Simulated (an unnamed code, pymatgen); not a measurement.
# Diffraction from NaCuS2 with Mn in place of Cu

Space group Cmcm (no. 63), a = 4.6371 Å, b = 12.2818 Å, c = 6.5408 Å.

```csv
site,atom,x,y,z
4c,Cu,0,0.9969,3/4
8f,S,1/2,0.6178,0.9951
4c,Na,0,0.6821,3/4
```

A made-up structure: cell and coordinates come from a PBEsol relaxation of a made-up starting structure.

The pattern is calculated, not measured: kinematic powder X-ray diffraction, neutral independent atoms without anomalous dispersion, Lorentz-polarisation factor of an unpolarised beam without monochromator (pymatgen; no thermal factor).

Radiation: Cu Kα (mean) X-rays, λ = 1.54184 Å; lines of intensity 2 or more. Sites are counted in the order of the table. The series: Mn in place of Cu, at the fixed cell. At x = 0.4 the mixed sites hold 0.6 Cu, 0.4 Mn (multiplicity 4), and the other members scale with x.

Line positions don't change along the series; relative intensities do.

```csv
2θ (°),hkl,x = 0,0.05,0.4
14.42,020,31.3,31.0,29.2
19.83,021,2.9,2.9,3.2
20.47,110,100.0,100.0,100.0
24.62,111,5.2,5.2,5.6
29.10,130,9.0,8.9,8.0
30.98,022,6.3,6.2,5.5
32.21,041,2.2,2.2,2.4
38.84,200,19.1,19.2,19.5
40.29,042,22.8,22.8,22.8
40.30,132,47.3,47.3,47.4
41.64,220,4.3,4.3,3.9
44.25,060,2.7,2.7,2.5
50.46,152,14.2,14.2,13.9
50.49,222,3.1,3.1,2.6
52.76,062,6.7,6.6,6.5
56.04,170,5.0,5.0,4.8
56.26,004,5.9,5.9,6.0
57.20,242,14.9,14.9,14.9
```

Among lines that reach an intensity of 2 and stay in both lists, at x = 0.4 021 rises most in proportion (2.9 to 3.2) and 222 falls most (3.1 to 2.6). Each list is scaled to its own strongest line, so a change of that line moves all others; ratios of lines are what counts.

The contrast between Cu and Mn is 4 electrons for X-rays and 11.45 fm for neutrons (7.718 and -3.73 fm).

The same ends with neutrons of λ = 1.909 Å (no thermal factor), 2θ from 0° to 60°, the lines of either list (24 at most); a dash means under 2:

```
2θ (°)  hkl  x = 0    0.4
 17.88  020   27.5    2.7
 24.62  021    5.9   14.2
 25.42  110   88.4   58.8
 30.62  111   12.8   25.6
 33.94  002    7.6      -
 36.22  040      -    3.9
 36.24  130   25.0    8.9
 38.62  022    8.6      -
 40.17  041    6.1   10.7
 42.88  112    2.5    8.6
 48.62  200   36.2   40.9
 50.48  042   38.3   33.5
 50.49  132  100.0  100.0
 52.17  150      -   10.7
 52.21  220    7.5      -
 55.20  151      -    2.0
 55.24  221    2.7    6.6
 55.59  060    8.4    4.5
 58.68  113    5.3   10.8
```

Measured cost of this study's runs, whether or not they are used above (NaCuS2), all on 4 threads of Arm Neoverse V2, shared host:

| program | run | level | atoms | k-mesh | cutoff | runs | wall time |
| --- | --- | --- | --- | --- | --- | --- | --- |
| pymatgen | X-ray powder pattern | – | – | – | – | 4 | 0.94 to 0.97 s each |
| pymatgen | neutron powder pattern | – | – | – | – | 2 | 0.95 to 0.96 s each |
| unnamed code | cell relaxation | PBEsol, spin-polarised | 8 | 7×7×5 | 420 eV | 1 | 78 s |

[Logs are printed without paths, hosts, clocks, repeated set-up lines and the standing remarks that a program may print on its own settings, such as how far it seeks lower states.]

[A formula made up here can match a known compound.]
